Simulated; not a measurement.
Entries from a set of simulations; values are calculated unless marked as measured.

## Cs3As (model cell, started as anti-ReO3 type): from the cell to its phonons

The structure is cubic, space group Pm-3m (No. 221). Conventional cell: a = 7.099 Å, b = 7.099 Å, c = 7.099 Å, α = 90.00°, β = 90.00°, γ = 90.00°. Nearest to As lie 6 Cs at 3.55 Å. Cs has 2 As at 3.55 Å nearest. Farther neighbours are not listed.

```
method                                                  : DFT PBEsol, scalar-relativistic, plane waves, PAW
program                                                 : unnamed code
settings of one run                                     : cutoff 420 eV, 6×6×6 k-mesh, Methfessel-Paxton occupations, smearing width 0.15 eV
cost                                                    : 4 runs, 85 s in all on 4 threads of Arm Neoverse V2, shared host (the runs of this entry)
notes                                                   : The structure was built from a prototype and need not be the compound’s stable phase. With no gap, or one that is small against the smearing, the frequencies hang on the k mesh and the smearing, most of all near Kohn anomalies. An optical mode within 15 cm⁻¹ of zero is at the mercy of small errors in the force constants, and even its sign is uncertain. Spin-orbit coupling is left out, which can matter for the heavy elements here. The starting cell was built on a prototype and not taken from a measurement, so the phase need not exist. These are harmonic frequencies at zero temperature: [rest of the remark cut]
space group after relaxation (within 0.01 Å)            : Pm-3m
volume per atom                                         : 89.4 Å³
electronic character                                    : no gap on this mesh
highest optical mode at the zone centre (no LO-TO term) : 88.5 cm⁻¹
lowest optical zone-centre mode                         : 11.6 cm⁻¹
imaginary modes at Γ (the only wavevector solved)       : none
```

The structure is stable against zone-centre distortions, since no mode there is imaginary; runs at other wavevectors are not part of this account. The optical modes at Γ span 12 to 88 cm⁻¹.

[Logs are printed without paths, hosts, clocks, repeated set-up lines and the standing remarks that a program may print on its own settings, such as how far it seeks lower states.]

[Hosts, paths, dates, database ids (printed as entryN), source tags and the programs' standing remarks are cut or masked in the printed files.]
